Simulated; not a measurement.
# Band gap of SiSO (1T monolayer (Janus)) from density functionals to GW

Wanted: a ladder of band gaps for SiSO (1T monolayer (Janus)), from density functionals to G0W0.

Method: density functionals, hybrids and G0W0, plane waves, PAW.

## Step 1: The starting structure

The cell holds 3 atoms: 1 Si, 1 O and 1 S. Its edges and angles: a = 2.982 Å, b = 2.982 Å, c = 27.700 Å, α = 90.0°, β = 90.0°, γ = 120.0°. Vacuum lies along c.

The structure was relaxed with PBEsol. The runs that relaxed it are not among those shown. The Coulomb interaction is cut off across the vacuum.

The logs state that the PAW files were generated under PBE.

## Step 2: PBEsol on the 9×9×1 mesh

Levels along a band path and on the mesh show where this functional puts the band edges.

This step: DFT, PBEsol, plane waves, PAW; PAW set soft_1.

input.yaml

```yaml
crystal:
  lattice:
    - [2.9816107688, 0.0, 0.0]
    - [-1.4908053844, 2.58215067, 0.0]
    - [0.0, 0.0, 27.7]
  atoms:
    - { symbol: Si, position: [0.0, 0.0, 0.509127614] }
    - { symbol: O, position: [0.3333333333, 0.6666666667, 0.540403649] }
    - { symbol: S, position: [0.6666666667, 0.3333333333, 0.459596351] }
  periodic: [true, true, false]
kpoints:
  mp_grid: { grid: [9, 9, 1] }
  band_path:
    path:
      - [0, 0, 0]
      - [0.5, 0, 0]
      - [0.3333333333333, 0.3333333333333, 0]
      - [0, 0, 0]
    npoints: 10
hamiltonian:
  xc: pbesol
  pseudopotentials: { kind: paw, paw: { folder: soft_1 }, xc_functional: pbe }
scf:
  occupations: { method: fermi_dirac, width: 0.02 }
  n_extra_bands: 5
output:
  eigenvalues: true
  forces: true
  stress: true
  write_density: true
  write_potential: true
  elf: true
  volumetric_format: npy
```

Run with:

```bash
$ dft run input.yaml --threads 4 --pin off --max-ram 17510MiB --backend cpu --events-out ev --progress --plain --runs-dir out
```

Numbers of over 12 decimals in the logs are rounded to 6 here.

Log:

```text
scf.n_extra_bands = 5 over 8 filled bands (N_el = 16.0): the run solves 13 bands
Engine: dft, aarch64-unknown-linux-gnu
Pseudopotentials: kind: paw
Pseudopotential: Si, paw, valence charge 4, recommended cutoff 420 eV (normal), soft_1/Si.paw
Pseudopotential: O, paw, valence charge 6, recommended cutoff 420 eV (normal), soft_1/O.paw
Pseudopotential: S, paw, valence charge 6, recommended cutoff 420 eV (normal), soft_1/S.paw
Functional definition: PBEsol
  exchange = pbesol_x
  correlation = pbesol_c
Crystal: 3 atoms, lattice volume = 213.261 Å³
Basis set: ecut = 420 eV, 4077 PW (Γ), exchange–correlation on 40×40×384 points (8 copies of the dense FFT grid, shifted against one another)
Bands: 13, of which v1, the nominal top of the filled ones, is band 8 counted from 1 (7 counted from 0)
Symmetry: 6 space group operations
Space group: P3m1 (ITA 156), of the structure as read, at distance tolerance 6.0e-5 Å
k-points: 12 of 81 (time reversal used)
Non-local potential: Si, projectors of the file, l = 0: 2, l = 1: 2, l = 2: 1
Non-local potential: O, projectors of the file, l = 0: 2, l = 1: 2, l = 2: 1
Non-local potential: S, projectors of the file, l = 0: 2, l = 1: 2, l = 2: 1
PAW form: soft (Blöchl's): semilocal exchange-correlation on the pseudo side does not see the compensation charge
PAW frozen core: Si, regenerated for the run's functional, and the local potential with it (the file was generated under x = pbe(κ = 0.804, μ = 0.219515), c = pbe(β = 0.066725))
PAW frozen core: O, regenerated for the run's functional, and the local potential with it (the file was generated under x = pbe(κ = 0.804, μ = 0.219515), c = pbe(β = 0.066725))
PAW frozen core: S, regenerated for the run's functional, and the local potential with it (the file was generated under x = pbe(κ = 0.804, μ = 0.219515), c = pbe(β = 0.066725))
PAW one-centre angular grid: Si, 110 points (default); XC on 64 Gauss nodes
PAW one-centre angular grid: O, 110 points (default); XC on 64 Gauss nodes
PAW one-centre angular grid: S, 110 points (default); XC on 64 Gauss nodes
Initial density: superposition of atomic densities (neutral atoms: chi_scale 0, normalization atom)
Initial wavefunctions: pseudopotential atomic-orbital guess
Functional: x = pbesol(κ = 0.804, μ = 0.123457), c = pbesol(β = 0.046)
SCF iter   1: F=—  HF=-2069.653359 eV  |F-HF|=—  |Δ(HF+E_count)|=         —  Δρ=4.44e-2  dr2=4.36e0  ethr=3.10e-3  ⟨swp⟩=17.0  Hψ=2257  notcnv=0
preconditioner: auto → none  [insulator: Δε(μ)=2.019 eV  Ē_g=12.838 eV  σ=0.020 eV  W_gap=1.00  n_scr=14 (ndim 8)  ℏωp=9.5 eV  f_vac=0.772  D(μ)=0.00/eV (n_scr^D=0)  ε∞_Penn≈1.5]
SCF iter   2: F=—  HF=-2069.181576 eV  |F-HF|=—  |Δ(HF+E_count)|=   4.72e-1  Δρ=3.82e-2  dr2=4.92e0  ethr=3.10e-3  ⟨swp⟩=5.7  Hψ=638  notcnv=0  defer=12
SCF iter   3: F=—  HF=-2068.677110 eV  |F-HF|=—  |Δ(HF+E_count)|=   5.04e-1  Δρ=1.43e-2  dr2=1.77e0  ethr=3.10e-3  ⟨swp⟩=5.8  Hψ=574  notcnv=0  defer=12
SCF iter   4: F=—  HF=-2068.435534 eV  |F-HF|=—  |Δ(HF+E_count)|=   2.42e-1  Δρ=7.42e-3  dr2=1.35e-1  ethr=3.10e-3  ⟨swp⟩=3.8  Hψ=346  notcnv=0  defer=9
SCF iter   5: F=—  HF=-2068.417500 eV  |F-HF|=—  |Δ(HF+E_count)|=   1.80e-2  Δρ=2.48e-3  dr2=5.96e-3  ethr=8.43e-4  ⟨swp⟩=4.0  Hψ=368  notcnv=0  defer=11
SCF iter   6: F=—  HF=-2068.417380 eV  |F-HF|=—  |Δ(HF+E_count)|=   1.20e-4  Δρ=5.84e-4  dr2=3.48e-4  ethr=3.72e-5  ⟨swp⟩=3.3  Hψ=388  notcnv=0  defer=11
SCF iter   7: F=—  HF=-2068.417437 eV  |F-HF|=—  |Δ(HF+E_count)|=   5.65e-5  Δρ=1.09e-4  dr2=1.20e-5  ethr=2.18e-6  ⟨swp⟩=3.0  Hψ=307  notcnv=0  defer=11
SCF iter   8: F=—  HF=-2068.417493 eV  |F-HF|=—  |Δ(HF+E_count)|=   5.67e-5  Δρ=1.50e-5  dr2=2.29e-7  ethr=7.52e-8  ⟨swp⟩=3.2  Hψ=316  notcnv=0  defer=11
SCF iter   9: F=-2068.417494 eV  HF=-2068.417494 eV  |F-HF|=6.58e-9  |Δ(HF+E_count)|=   1.81e-7  Δρ=3.47e-6  dr2=1.11e-8  ethr=6.25e-10  ⟨swp⟩=27.4  Hψ=2097  notcnv=0
SCF 1 converged in 9 iterations: F = -2068.417494 eV  dr2 = 1.11e-8
[...]
NSCF: frozen V_eff on 31 k-points
WARN: The output density's exchange-correlation potential varies sharply where the density is thin. Do not read a vacuum level from v_tot or v_xc, or from such a field of the output density. On a cell that repeats whose density bears no net charge and no dipole along the vacuum's axis use v_es (v_loc + v_h of the components); under efield.dipole_correction with no amplitude use v_es + v_field, which holds any externa [...]
SCF converged after 9 iterations
Free energy (F): -2068.417494 eV
Harris-Foulkes:  -2068.417494 eV  (|F-HF|=6.58e-9)
Internal energy: -2068.417494 eV  (E = F + TS)
E sigma→0 (E₀):  -2068.417494 eV
Fermi energy:    -4.785922 eV
--- Per-component energies (eV) ---
  E_band       = -215.163416
  E_kinetic    = 322.815004
  E_local      = -17492.470099  (includes V_loc(G=0)·N_el)
  E_nonlocal   = 107.317594
  E_hartree    = 8562.960790
  E_xc         = -217.153661
  E_vxc        = -224.579949  (∫ρ·V_xc dr)
  E_paw        = -1246.583706  (= ΣΔE_a)
  E_vpaw       = -54.166319  (= ΣTr[D̂ρ^β])
  E_aug_tail   = 0.000802  (compensation charges beyond the density's cutoff)
  E_ewald      = 7894.566984
  E_core_change = 0.128798  (= ΣΔE_core)
  E_smearing   = -0.000000  (= −TS)
  E_closure    = -0.000000  (closes the sum)
  Σ components = -2068.417494   (vs F -2068.417494, Δ=0.00e0)
--- Forces (eV/Å), atoms counted from 1 ---
  atom   1  Si     0.00000000    -0.00000000    -0.00043223
  atom   2  O      0.00000000     0.00000000     0.00009136
  atom   3  S      0.00000000    -0.00000000     0.00027295
  max |Σ_I F_I| component: 6.79e-5 eV/Å
--- 2D stress c σ (N/m, compression-positive) ---
        0.004395       0.000000       0.000000
        0.000000       0.004395       0.000000
        0.000000       0.000000       0.000000
  P = ½ c Tr σ = 0.0044 N/m
--- Band table (eV; the first three rows and the last of 12) ---
  k-point 0: bands = [... 4 lower, -10.1612, -8.4532, -5.3861, -5.3861, -4.1996, -0.5494 (-0.5549°), -0.0189, 0.4363, ... 1 higher]
  k-point 1: bands = [... 4 lower, -10.3199, -8.2665, -6.6796, -5.6530, -3.5941, -0.3507 (-0.3539°), 0.0023 (0.0001°), 0.3354, ... 1 higher]
  k-point 2: bands = [... 4 lower, -10.6899, -8.9220, -8.0048, -6.2149, -2.6246, -0.9863 (-0.9863°), 0.2166 (0.2160°), 1.0501, ... 1 higher]
  k-point 11: bands = [... 4 lower, -12.1940, -11.5200, -8.4983, -7.7120, -2.0045, 0.0858, 1.5504, 2.3872, ... 1 higher]
  ° read free of the cell's end (the report's vacuum.weakly_bound_levels)
```

Wall time 3.8 s (4 threads of Arm Neoverse V1, shared host); peak memory 0.42 GiB; 13 s of CPU time.

This step gave:

* filled bands: 8
* gap: 1.186 eV
* valence top at: Γ
* conduction bottom at: Γ
* least direct gap: 1.186 eV
* cell height: 27.70 Å
* thickness between outer atoms: 2.238 Å
* ionisation potential (top face): 5.589 eV
* electron affinity (top face): 4.402 eV

Over mesh and path the gap is 1.186 eV, direct, at k = Γ. The program's warnings for this run: xc potential rough in thin density.

## Step 3: PBEsol+SOC on the 9×9×1 mesh

This run has two-component orbitals with spin-orbit coupling.

This step: DFT, PBEsol with spin-orbit coupling, plane waves, PAW; PAW set soft_1.

input.yaml, the sections that differ from step 2:

```yaml
hamiltonian:
  xc: pbesol
  pseudopotentials: { kind: paw_fr, paw: { folder: soft_1 }, xc_functional: pbe }
scf:
  occupations: { method: fermi_dirac, width: 0.02 }
  n_extra_bands: 10
magnetization:
  noncollinear: true
  spin_orbit: true
output:
  eigenvalues: true
  forces: true
  stress: true
# crystal, kpoints: as in step 2
```

Log:

```text
[...]
non-collinear run that drives no moment, with spin-orbit: no starting moment large enough to seed its density (crystal.atoms[].spin), no starting occupations that ask for one, no magnetisation constraint and no magnetic field, so the semilocal B_xc is pinned to zero
Crystal: 3 atoms, lattice volume = 213.261 Å³
Basis set: ecut = 420 eV, 4077 PW (Γ), exchange–correlation on 40×40×384 points (8 copies of the dense FFT grid, shifted against one another)
Bands: 26, of which v1, the nominal top of the filled ones, is band 16 counted from 1 (15 counted from 0)
Symmetry: 6 space group operations + 6 with time reversal
[...]
k-points: 12 of 81 (time reversal used)
Projection manifold: j_resolved (fully-relativistic pseudo-atomic orbitals)
[...]
atom   2  O      0.00000000     0.00000000     0.00002741
  atom   3  S      0.00000000    -0.00000000    -0.00005186
  max |Σ_I F_I| component: 7.48e-5 eV/Å
--- 2D stress c σ (N/m, compression-positive) ---
        0.004769      -0.000000       0.000000
        0.000000       0.004769       0.000000
        0.000000       0.000000       0.000000
  P = ½ c Tr σ = 0.0048 N/m
--- Band table (eV; the first three rows and the last of 12) ---
  k-point 0: bands = [... 12 lower, -5.4215, -5.4215, -5.3511, -5.3511, -4.1993, -4.1993, -0.5495 (-0.5550°), -0.5495 (-0.5550°), ... 6 higher]
  k-point 1: bands = [... 12 lower, -6.6825, -6.6783, -5.6525, -5.6522, -3.5966, -3.5913, -0.3523 (-0.3555°), -0.3495 (-0.3528°), ... 6 higher]
  k-point 2: bands = [... 12 lower, -8.0072, -8.0024, -6.2148, -6.2146, -2.6285, -2.6207, -0.9933 (-0.9933°), -0.9795 (-0.9795°), ... 6 higher]
  k-point 11: bands = [... 12 lower, -8.5083, -8.4884, -7.7137, -7.7102, -2.0085, -2.0007, 0.0797, 0.0916, ... 6 higher]
  ° read free of the cell's end (the report's vacuum.weakly_bound_levels)
[key lines of the parts left out:]
SCF converged after 9 iterations
Magnetization: |M| = 0.0000 μB,  M = (+0.0000, +0.0000, +0.0000) μB
Free energy (F): -2068.426560 eV
Fermi energy:    -4.774935 eV
```

It took 15 s on 4 threads; peak memory 0.79 GiB.

Numbers from this step:

- filled bands: 16
- gap: 1.152 eV
- valence top at: Γ
- conduction bottom at: Γ
- least direct gap: 1.152 eV
- cell height: 27.70 Å
- thickness between outer atoms: 2.238 Å
- ionisation potential (top face): 5.554 eV
- electron affinity (top face): 4.402 eV

Over mesh and path the gap is 1.152 eV, direct, at k = Γ. PBEsol+SOC against PBEsol: 1.152 − 1.186 = −0.034 eV, with the same mesh, set of files (read in its fully relativistic form for the spin-orbit run) and cutoff, and both edges at the same k points.

## Step 4: r2SCAN on the 9×9×1 mesh

r2SCAN is a meta-GGA: it depends on the kinetic-energy density as well as on the density and its gradient.

This step: DFT, r2SCAN, plane waves, PAW; PAW set soft_1.

input.yaml, the sections that differ from step 3:

```yaml
kpoints:
  mp_grid: { grid: [9, 9, 1] }
  band_path:
    path: [[0.0, 0.0, 0.0], [0.5, 0.0, 0.0], [0.3333333333, 0.3333333333, 0.0]]
    npoints: 1
hamiltonian:
  xc: r2scan
  pseudopotentials: { kind: paw, paw: { folder: soft_1 } }
scf:
  occupations: { method: fixed }
  n_extra_bands: 5
# crystal, output: as in step 3
# magnetization: removed
```

Log:

```text
[...]
Crystal: 3 atoms, lattice volume = 213.261 Å³
Basis set: ecut = 500 eV, 5513 PW (Γ), exchange–correlation on 96×96×864 points (64 copies of the dense FFT grid, shifted against one another)
Bands: 13, of which v1, the nominal top of the filled ones, is band 8 counted from 1 (7 counted from 0)
Symmetry: 6 space group operations
[...]
k-points: 12 of 81 (time reversal used)
[...]
k-point 1: bands = [... 4 lower, -10.7225, -8.6091, -6.8814, -5.8557, -3.2081, 0.0173 (-0.0029°), 0.3615, 0.5793, ... 1 higher]
  k-point 2: bands = [... 4 lower, -11.0950, -9.1991, -8.3438, -6.4440, -2.2145, -0.5948 (-0.5948°), 0.6467 (0.6429°), 1.2940, ... 1 higher]
  k-point 11: bands = [... 4 lower, -12.5705, -11.9077, -8.8457, -8.0149, -1.6548, 0.4619, 2.1940, 2.9885, ... 1 higher]
  ° read free of the cell's end (the report's vacuum.weakly_bound_levels)
[key lines of the parts left out:]
SCF converged after 10 iterations
Free energy (F): -2114.486014 eV
Fermi energy:    -5.576621 eV
P = ½ c Tr σ = 0.3184 N/m
```

Elapsed: 5.6 s, on 4 threads; peak memory 0.86 GiB.

Numbers from this step:

| Property | Result |
| --- | --- |
| gap | 1.756 eV |
| valence top at | Γ |
| conduction bottom at | Γ |
| least direct gap | 1.756 eV |
| ionisation potential (top face) | 5.749 eV |
| electron affinity (top face) | 3.993 eV |

Over mesh and listed points the gap is 1.756 eV, direct, at k = Γ. r2SCAN against PBEsol: 1.756 − 1.186 = +0.570 eV. The runs also differ in plane-wave cutoff (420 eV and 500 eV), so how much of this comes from the functional alone is not known.

## Step 5: HSE06 on the 6×6×1 mesh

HSE06 mixes in a quarter of exact exchange at short range.

This step: DFT, HSE06, plane waves, PAW; PAW set soft_1.

input.yaml: that of step 4 with these lines changed.

```diff
@@ -11,3 +11,3 @@
 kpoints:
-  mp_grid: { grid: [9, 9, 1] }
+  mp_grid: { grid: [6, 6, 1] }
   band_path:
@@ -16,3 +16,3 @@
 hamiltonian:
-  xc: r2scan
+  xc: hse06
   pseudopotentials: { kind: paw, paw: { folder: soft_1 } }
@@ -21,5 +21,4 @@
   n_extra_bands: 5
+  convergence: { dr2_threshold: 1.0e-10 }
 output:
   eigenvalues: true
-  forces: true
-  stress: true
```

Log:

```text
[...]
davidson cushion auto → on  (no smearing: the cushion is to keep the highest requested band from converging to the state above it; pin scf.eigensolver.cushion to override)
Crystal: 3 atoms, lattice volume = 213.261 Å³
Basis set: ecut = 420 eV, 4077 PW (Γ)
Bands: 13, of which v1, the nominal top of the filled ones, is band 8 counted from 1 (7 counted from 0)
Symmetry: 6 space group operations
[...]
k-points: 7 of 36 (time reversal used)
[...]
k-point 0: bands = [... 4 lower, -11.2671, -9.4994, -5.9666, -5.9666, -3.6682, -0.4785, 0.0469, 0.4268, ... 1 higher]
  k-point 1: bands = [... 4 lower, -11.6179, -9.1877, -8.5061, -6.5425, -2.4314, -0.0989, 0.2067, 0.7207, ... 1 higher]
  k-point 2: bands = [... 4 lower, -12.2334, -11.1216, -8.9092, -7.4285, -2.6196, 0.1251, 0.7598, 2.2316, ... 1 higher]
  k-point 6: bands = [... 4 lower, -13.4761, -12.6561, -9.5843, -8.5071, -1.3576, 0.7544, 2.5270, 3.2684, ... 1 higher]
  the weakly bound empty levels are not read free of the cell's end (exact_exchange)
[key lines of the parts left out:]
Free energy (F): -2107.001688 eV
Fermi energy:    -5.966599 eV
```

The job ended after 35 s (4 threads; peak memory 1.1 GiB).

Numbers from this step:

| Quantity | Value |
| --- | --- |
| gap | 2.298 eV |
| valence top at | Γ |
| conduction bottom at | Γ |
| least direct gap | 2.298 eV |
| ionisation potential (top face) | 6.177 eV |
| electron affinity (top face) | 3.879 eV |
| exact-exchange fraction | 0.25 |

Over mesh and listed points the gap is 2.298 eV, direct, at k = Γ. HSE06 against PBEsol: 2.298 − 1.186 = +1.112 eV. The runs also differ in mesh (9×9×1 and 6×6×1), so how much of this comes from the functional alone is not known.

## Step 6: PBE0 on the 6×6×1 mesh

PBE0 mixes in a quarter of exact exchange at all distances.

This step: DFT, PBE0, plane waves, PAW; PAW set soft_1.

input.yaml: that of step 5 with these lines changed.

```diff
@@ -16,3 +16,3 @@
 hamiltonian:
-  xc: hse06
+  xc: pbe0
   pseudopotentials: { kind: paw, paw: { folder: soft_1 } }
@@ -21,3 +21,2 @@
   n_extra_bands: 5
-  convergence: { dr2_threshold: 1.0e-10 }
 output:
```

Log:

```text
[...]
Crystal: 3 atoms, lattice volume = 213.261 Å³
Basis set: ecut = 420 eV, 4077 PW (Γ)
Bands: 13, of which v1, the nominal top of the filled ones, is band 8 counted from 1 (7 counted from 0)
Symmetry: 6 space group operations
[...]
k-points: 7 of 36 (time reversal used)
[...]
k-point 0: bands = [... 4 lower, -11.6596, -9.9055, -6.3421, -6.3421, -3.3114, -0.2964, 0.1995, 0.5307, ... 1 higher]
  k-point 1: bands = [... 4 lower, -12.0142, -9.5905, -8.9045, -6.9202, -2.0627, 0.1753, 0.4832, 0.8649, ... 1 higher]
  k-point 2: bands = [... 4 lower, -12.6337, -11.5356, -9.3092, -7.8120, -2.2571, 0.4897, 1.1150, 2.4086, ... 1 higher]
  k-point 6: bands = [... 4 lower, -13.9029, -13.0748, -9.9897, -8.9006, -0.9806, 1.1273, 2.9172, 3.6519, ... 1 higher]
  the weakly bound empty levels are not read free of the cell's end (exact_exchange)
[key lines of the parts left out:]
Free energy (F): -2107.460639 eV
Fermi energy:    -6.342112 eV
```

Elapsed: 38 s, on 4 threads; peak memory 1.1 GiB.

This step gave:

```
gap                             : 3.031 eV
valence top at                  : Γ
conduction bottom at            : Γ
least direct gap                : 3.031 eV
ionisation potential (top face) : 6.557 eV
electron affinity (top face)    : 3.527 eV
exact-exchange fraction         : 0.25
```

Over mesh and listed points the gap is 3.031 eV, direct, at k = Γ. PBE0 against HSE06: 3.031 − 2.298 = +0.733 eV, with the same mesh, files and cutoff, and both edges at the same k points.

(Part 1 of 2 ends here.)

[Paths, hosts, dates, memory and timing lines, banners, echoed tables and standing remarks are left out of the program output.]

[Logs are printed without paths, hosts, clocks, repeated set-up lines and the standing remarks that a program may print on its own settings, such as how far it seeks lower states.]

[Runs of the session that timed out or met a known fault of the program may be left out.]

[Cells called generated may have been cut or substituted from an entry of the Crystallography Open Database or the Materials Project.]

[Hosts, paths, dates, database ids (printed as entryN), source tags and the programs' standing remarks are cut or masked in the printed files.]
